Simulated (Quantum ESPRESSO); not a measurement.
# GaAs, zinc blende or diamond type, strained in the (001) plane, stepped through biaxial strain in the plane, part 4 of 6

Wanted: a table for GaAs, zinc blende or diamond type, strained in the (001) plane against biaxial strain in the plane, and what can be fitted to it.

Quantum ESPRESSO 7.5; plane-wave DFT, PBE, GBRV ultrasoft pseudopotentials.

So far. Step 2 (Variable-cell relaxation of the reference):  The last row is no step: it is a fresh SCF in the final cell with a new plane-wave basis, +0 meV from the row before. Step 3 (Variable-cell relaxation, -4 %):  The last row is no step: it is a fresh SCF in the final cell with a new plane-wave basis, -4 meV from the row before.

### Step 6. Variable-cell relaxation, -3 %

File m1.relax.in:

```
&control
  prefix = 'm1.relax'
  outdir = './out'
  pseudo_dir = './pseudo'
  nstep = 40
  forc_conv_thr = 0.001
  calculation = 'vc-relax'
/
&system
  ibrav = 0
  nat = 4
  ntyp = 2
  ecutwfc = 50
  ecutrho = 250
  occupations = 'fixed'
/
&electrons
  conv_thr = 1e-10
  mixing_beta = 0.6
  electron_maxstep = 120
/
&ions
/
&cell
  cell_dofree = 'z'
  press_conv_thr = 0.3
/
ATOMIC_SPECIES
  Ga  69.7230  ga_pbe_v1.4.uspp.F.UPF
  As  74.9216  as_pbe_v1.uspp.F.UPF
CELL_PARAMETERS angstrom
  3.94642556411000 0.00000000000000 0.00000000000000
  0.00000000000000 3.94642556411000 0.00000000000000
  0.00000000000000 0.00000000000000 5.73360483900000
ATOMIC_POSITIONS crystal
  Ga  0.000000000000 0.000000000000 0.000000000000
  As  0.500000000000 0.000000000000 0.250000001500
  Ga  0.500000000000 0.500000000000 0.500000000000
  As  0.000000000000 0.500000000000 0.749999998500
K_POINTS automatic
  6 6 6 0 0 0
```

The run is started by

```
OMP_NUM_THREADS=1 mpirun -n 4 pw.x -nk 4 -in m1.relax.in > m1.relax.out
```

Output:

```text
[banner, memory and clock lines left out]
Program PWSCF v.7.5 starts
[...]
Message from routine setup:
[...]
number of electrons       =        48.00
     number of Kohn-Sham states=           24
     kinetic-energy cutoff     =      50.0000  Ry
     charge density cutoff     =     250.0000  Ry
[...]
number of k points=    40
[...]
Dense  grid:    40179 G-vectors     FFT dimensions: (  40,  40,  60)
[...]
Starting wfcs are   32 randomized atomic wfcs
[...]
estimated scf accuracy    <      12.29104821 Ry
[...]
estimated scf accuracy    <       7.07242732 Ry
[...]
estimated scf accuracy    <       0.50414454 Ry
[...]
estimated scf accuracy    <       0.02195735 Ry
[...]
estimated scf accuracy    <       0.00041178 Ry
[...]
estimated scf accuracy    <       0.00026215 Ry
[...]
estimated scf accuracy    <       0.00008564 Ry
[...]
estimated scf accuracy    <       0.00000381 Ry
[...]
estimated scf accuracy    <       0.00000095 Ry
[...]
estimated scf accuracy    <       0.00000017 Ry
[...]
estimated scf accuracy    <       0.00000001 Ry
[...]
estimated scf accuracy    <          3.0E-09 Ry
[...]
estimated scf accuracy    <          4.5E-10 Ry
[...]
highest occupied level (ev):     7.4957
!    total energy              =    -911.32692237 Ry
     estimated scf accuracy    <          9.1E-11 Ry
[...]
one-electron contribution =    -811.83825681 Ry
     hartree contribution      =     422.10577850 Ry
     xc contribution           =    -160.33948897 Ry
     ewald contribution        =    -361.25495508 Ry
     convergence has been achieved in  14 iterations
[...]
Total force =     0.000000     Total SCF correction =     0.000001
[...]
estimated scf accuracy    <       0.00000340 Ry
[...]
estimated scf accuracy    <       0.00000046 Ry
[...]
estimated scf accuracy    <       0.00000007 Ry
[...]
estimated scf accuracy    <          4.9E-09 Ry
[...]
estimated scf accuracy    <          3.5E-10 Ry
[...]
highest occupied level (ev):     7.4398
!    total energy              =    -911.32750463 Ry
     estimated scf accuracy    <          7.1E-11 Ry
[...]
one-electron contribution =    -812.88392417 Ry
     hartree contribution      =     422.52351121 Ry
     xc contribution           =    -160.32746399 Ry
     ewald contribution        =    -360.63962767 Ry
     convergence has been achieved in   6 iterations
[...]
Total force =     0.000000     Total SCF correction =     0.000000
[...]
estimated scf accuracy    <       0.00000754 Ry
[...]
estimated scf accuracy    <       0.00000102 Ry
[...]
estimated scf accuracy    <       0.00000017 Ry
[...]
estimated scf accuracy    <       0.00000001 Ry
[...]
estimated scf accuracy    <          8.3E-10 Ry
[...]
estimated scf accuracy    <          1.6E-10 Ry
[...]
estimated scf accuracy    <          4.4E-12 Ry
[...]
estimated scf accuracy    <          3.9E-12 Ry
[...]
highest occupied level (ev):     7.3574
!    total energy              =    -911.32811554 Ry
     estimated scf accuracy    <          1.9E-13 Ry
[...]
one-electron contribution =    -814.43426109 Ry
     hartree contribution      =     423.14265204 Ry
     xc contribution           =    -160.30952042 Ry
     ewald contribution        =    -359.72698607 Ry
     convergence has been achieved in   9 iterations
[...]
Total force =     0.000000     Total SCF correction =     0.000000
[...]
estimated scf accuracy    <       0.00001575 Ry
[...]
estimated scf accuracy    <       0.00000215 Ry
[...]
estimated scf accuracy    <       0.00000035 Ry
[...]
estimated scf accuracy    <       0.00000002 Ry
[...]
estimated scf accuracy    <          1.8E-09 Ry
[...]
estimated scf accuracy    <          4.2E-10 Ry
[...]
estimated scf accuracy    <          1.0E-11 Ry
[...]
estimated scf accuracy    <          1.1E-11 Ry
[...]
highest occupied level (ev):     7.2400
!    total energy              =    -911.32845333 Ry
     estimated scf accuracy    <          1.8E-13 Ry
[...]
one-electron contribution =    -816.65921988 Ry
     hartree contribution      =     424.03109027 Ry
     xc contribution           =    -160.28362273 Ry
     ewald contribution        =    -358.41670099 Ry
     convergence has been achieved in   9 iterations
[...]
Total force =     0.000000     Total SCF correction =     0.000000
[...]
estimated scf accuracy    <          7.8E-09 Ry
[...]
estimated scf accuracy    <          1.1E-09 Ry
[...]
estimated scf accuracy    <          1.7E-10 Ry
[...]
estimated scf accuracy    <          1.5E-11 Ry
[...]
estimated scf accuracy    <          1.3E-12 Ry
[...]
highest occupied level (ev):     7.2375
!    total energy              =    -911.32845350 Ry
     estimated scf accuracy    <          3.9E-13 Ry
[...]
one-electron contribution =    -816.70846040 Ry
     hartree contribution      =     424.05074424 Ry
     xc contribution           =    -160.28304710 Ry
     ewald contribution        =    -358.38769023 Ry
     convergence has been achieved in   6 iterations
[...]
Total force =     0.000000     Total SCF correction =     0.000000
[...]
number of electrons       =        48.00
     number of Kohn-Sham states=           24
     kinetic-energy cutoff     =      50.0000  Ry
     charge density cutoff     =     250.0000  Ry
[...]
number of k points=    40
[...]
Dense  grid:    41251 G-vectors     FFT dimensions: (  40,  40,  60)
[...]
Starting wfcs are   32 randomized atomic wfcs
[...]
estimated scf accuracy    <      14.31142247 Ry
[...]
estimated scf accuracy    <       9.03333855 Ry
[...]
estimated scf accuracy    <       0.76685259 Ry
[...]
estimated scf accuracy    <       0.08761711 Ry
[...]
estimated scf accuracy    <       0.00176718 Ry
[...]
estimated scf accuracy    <       0.00140813 Ry
[...]
estimated scf accuracy    <       0.00008730 Ry
[...]
estimated scf accuracy    <       0.00004029 Ry
[...]
estimated scf accuracy    <       0.00001922 Ry
[...]
estimated scf accuracy    <       0.00000139 Ry
[...]
estimated scf accuracy    <       0.00000137 Ry
[...]
estimated scf accuracy    <       0.00000112 Ry
[...]
estimated scf accuracy    <       0.00000324 Ry
[...]
estimated scf accuracy    <       0.00000271 Ry
[...]
estimated scf accuracy    <       0.00000026 Ry
[...]
estimated scf accuracy    <       0.00000005 Ry
[...]
estimated scf accuracy    <          8.9E-10 Ry
[...]
estimated scf accuracy    <          3.0E-10 Ry
[...]
estimated scf accuracy    <          3.7E-11 Ry
[...]
estimated scf accuracy    <          1.8E-11 Ry
[...]
highest occupied level (ev):     7.2374
!    total energy              =    -911.32865941 Ry
     estimated scf accuracy    <          2.7E-13 Ry
[...]
one-electron contribution =    -816.70869800 Ry
     hartree contribution      =     424.05066012 Ry
     xc contribution           =    -160.28293131 Ry
     ewald contribution        =    -358.38769022 Ry
     convergence has been achieved in  21 iterations
[...]
```

Elapsed: 1.7 min, on 4 MPI ranks of Arm Neoverse V2, shared host; peak memory 0.46 GiB; 6.8 min of CPU time.

Relaxation path:

```csv
step,energy less that of the first step (eV),largest force (eV/Å),volume (Å³)
1,0.0000,0.0000,89.30
2,-0.0079,0.0000,89.76
3,-0.0162,0.0000,90.46
4,-0.0208,0.0000,91.47
5,-0.0208,0.0000,91.49
6,-0.0236,0.0000,91.49
```

| conventional cell, symmetrised | before | after | change |
| --- | --- | --- | --- |
| a (Å) | 3.946 | 3.946 | -0.0 % |
| b (Å) | 3.946 | 3.946 | -0.0 % |
| c (Å) | 5.734 | 5.875 | +2.5 % |
| volume (Å³/atom) | 22.32 | 22.87 | +2.5 % |

Final coordinates:

```xyz
4
Lattice="3.9464 0.0000 0.0000 0.0000 3.9464 0.0000 0.0000 0.0000 5.8747" Properties=species:S:1:pos:R:3 pbc="T T T"
Ga    0.0000    0.0000    0.0000
As    1.9732    0.0000    1.4687
Ga    1.9732    1.9732    2.9374
As    0.0000    1.9732    4.4060
```

 The last row is no step: it is a fresh SCF in the final cell with a new plane-wave basis, -3 meV from the row before.

Numbers from this step:

- free energy: -12399.2581 eV
- valence top, on the run's zero: 7.237 eV

### Step 7. Self-consistent run, -3 %

File m1.scf.in:

```
&control
  prefix = 'm1.scf'
  outdir = './out'
  pseudo_dir = './pseudo'
  calculation = 'scf'
  tprnfor = .true.
/
&system
  ibrav = 0
  nat = 4
  ntyp = 2
  ecutwfc = 40
  ecutrho = 200
  occupations = 'fixed'
  nbnd = 28
/
&electrons
  conv_thr = 1e-09
  mixing_beta = 0.6
  electron_maxstep = 120
/
ATOMIC_SPECIES
  Ga  69.7230  ga_pbe_v1.4.uspp.F.UPF
  As  74.9216  as_pbe_v1.uspp.F.UPF
CELL_PARAMETERS angstrom
  3.94642556400000 0.00000000000000 0.00000000000000
  0.00000000000000 3.94642556400000 0.00000000000000
  0.00000000000000 0.00000000000000 5.87470414400000
ATOMIC_POSITIONS crystal
  Ga  0.000000000000 0.000000000000 0.000000000000
  As  0.500000000000 0.000000000000 0.249999999200
  Ga  0.500000000000 0.500000000000 0.500000000000
  As  0.000000000000 0.500000000000 0.750000000800
K_POINTS automatic
  6 6 6 0 0 0
```

The run is started by

```
OMP_NUM_THREADS=1 mpirun -n 4 pw.x -nk 4 -in m1.scf.in > m1.scf.out
```

Output:

```text
[banner, memory and clock lines left out]
Program PWSCF v.7.5 starts
[...]
Message from routine setup:
[...]
number of electrons       =        48.00
     number of Kohn-Sham states=           28
     kinetic-energy cutoff     =      40.0000  Ry
     charge density cutoff     =     200.0000  Ry
[...]
number of k points=    40
[...]
Dense  grid:    29533 G-vectors     FFT dimensions: (  36,  36,  50)
[...]
Starting wfcs are   32 randomized atomic wfcs
[...]
estimated scf accuracy    <      12.83497180 Ry
[...]
estimated scf accuracy    <       7.70505968 Ry
[...]
estimated scf accuracy    <       0.52271398 Ry
[...]
estimated scf accuracy    <       0.09099316 Ry
[...]
estimated scf accuracy    <       0.00019629 Ry
[...]
estimated scf accuracy    <       0.00010686 Ry
[...]
estimated scf accuracy    <       0.00004261 Ry
[...]
estimated scf accuracy    <       0.00000953 Ry
[...]
estimated scf accuracy    <       0.00000159 Ry
[...]
estimated scf accuracy    <          8.4E-09 Ry
[...]
estimated scf accuracy    <          7.9E-09 Ry
[...]
highest occupied, lowest unoccupied level (ev):     7.2382    7.5401
!    total energy              =    -911.32318286 Ry
     estimated scf accuracy    <          4.2E-10 Ry
[...]
one-electron contribution =    -816.71010364 Ry
     hartree contribution      =     424.06067096 Ry
     xc contribution           =    -160.28605995 Ry
     ewald contribution        =    -358.38769023 Ry
     convergence has been achieved in  12 iterations
[...]
Total force =     0.000000     Total SCF correction =     0.000002
[...]
```

Run time: 14 s. Hardware: 4 MPI ranks; peak memory 0.37 GiB; 55 s of CPU time.

This step gave:

- free energy: -12399.1836 eV
- valence top, on the run's zero: 7.238 eV
- conduction bottom, on the run's zero: 7.540 eV
- gap by band count: 0.3019 eV

### Step 8. Complex band structure, -3 %

File m1.cbs.in:

```
&inputcond
  outdir = './out'
  prefixl = 'm1.scf'
  band_file = 'm1.cbs'
  ikind = 0
  ewind = 4.0
  epsproj = 1e-05
  nz1 = 7
  energy0 = 3.0
  denergy = -0.1
/
3
  0.00000000 0.00000000 1.00000000
  0.50000000 0.00000000 1.00000000
  0.50000000 0.50000000 1.00000000
41
```

The run is started by

```
OMP_NUM_THREADS=1 mpirun -n 4 pwcond.x -in m1.cbs.in > m1.cbs.out
```

Output:

```text
[banner, memory and clock lines left out]
Program PWCOND v.7.5 starts
[citation notice left out]

[...]
./out/m1.scf.save/

     IMPORTANT: XC functional enforced from input :
     Exchange-correlation= PBE
                           (   1   4   3   4   0   0   0)
     Any further DFT definition will be discarded
     Please, verify this is what you really want

     Reading collected, re-writing distributed wavefunctions

===== INPUT FILE containing the left lead =====

     GEOMETRY:

     lattice parameter (alat)  =       7.4577  a.u.
[...]
0.4127146   0.0000000   2.9000000
 Left moving states:
   k1(2pi/a)   k2(2pi/a)   E-Ef (eV)
  -0.4127146  -0.0000000   2.9000000
[... further energies and points left out ...]
---  E-Ef =   -0.9000000  k =    0.5000000   0.5000000
---  ie =         40  ik =          3
 Nchannels of the left tip =            0
 Right moving states:
   k1(2pi/a)   k2(2pi/a)   E-Ef (eV)
 Left moving states:
   k1(2pi/a)   k2(2pi/a)   E-Ef (eV)

---  E-Ef =   -1.0000000  k =    0.5000000   0.5000000
---  ie =         41  ik =          3
 Nchannels of the left tip =            0
 Right moving states:
   k1(2pi/a)   k2(2pi/a)   E-Ef (eV)
 Left moving states:
   k1(2pi/a)   k2(2pi/a)   E-Ef (eV)

[...]
```

Run time: 2.4 min. Hardware: 4 MPI ranks; peak memory 0.31 GiB; 9.4 min of CPU time.

K across = (0, 0) in the cell's reciprocal vectors; values within 0.0025 1/Å of each other count once, columns are sorted by size at each energy, a dash where no further value was kept. Table of Im kz of the slowest decaying states by energy, zero at the highest filled level of the SCF mesh:

```
energy (eV)  decay 1 (Å⁻¹)  decay 2 (Å⁻¹)  decay 3 (Å⁻¹)
      -1.00          0.802           1.56           1.92
      -0.90          0.786           1.56           1.91
      -0.70          0.755           1.54           1.89
      -0.60          0.739           1.54           1.88
      -0.40          0.705           1.52           1.86
      -0.30          0.014          0.688           1.52
      -0.20          0.029           0.67           1.51
       0.00          0.012          0.037          0.633
       0.10          0.034          0.093          0.614
       0.20          0.027          0.128          0.594
       0.40          0.173          0.551           1.47
       0.50          0.189          0.529           1.46
       0.70          0.214          0.481           1.45
       0.80          0.223          0.455           1.44
       0.90          0.231          0.427           1.43
       1.10          0.243          0.365           1.42
       1.20          0.248          0.329           1.41
       1.30          0.251          0.288           1.40
       1.50          0.174          0.255           1.39
       1.60          0.024          0.256           1.38
       1.80          0.084          0.255           1.37
       1.90          0.253           1.36           1.63
       2.00          0.251           1.35           1.62
       2.20          0.244           1.34           1.60
       2.30           0.24           1.33           1.59
       2.40          0.234           1.32           1.58
       2.60          0.019          0.221           1.30
       2.70          0.039          0.213           1.30
       2.90          0.021          0.193           1.28
       3.00          0.181           1.27           1.52
```

(Continued in part 5 of 6.)

[Logs are printed without paths, hosts, clocks, repeated set-up lines and the standing remarks that a program may print on its own settings, such as how far it seeks lower states.]

[Hosts, paths, dates, database ids (printed as entryN), source tags and the programs' standing remarks are cut or masked in the printed files.]

[Maps of the electrostatic potential energy from the unnamed code leave out the sawtooth potential of an applied field or a dipole correction, so their vacuum need not be flat; planar profiles and work functions include it.]
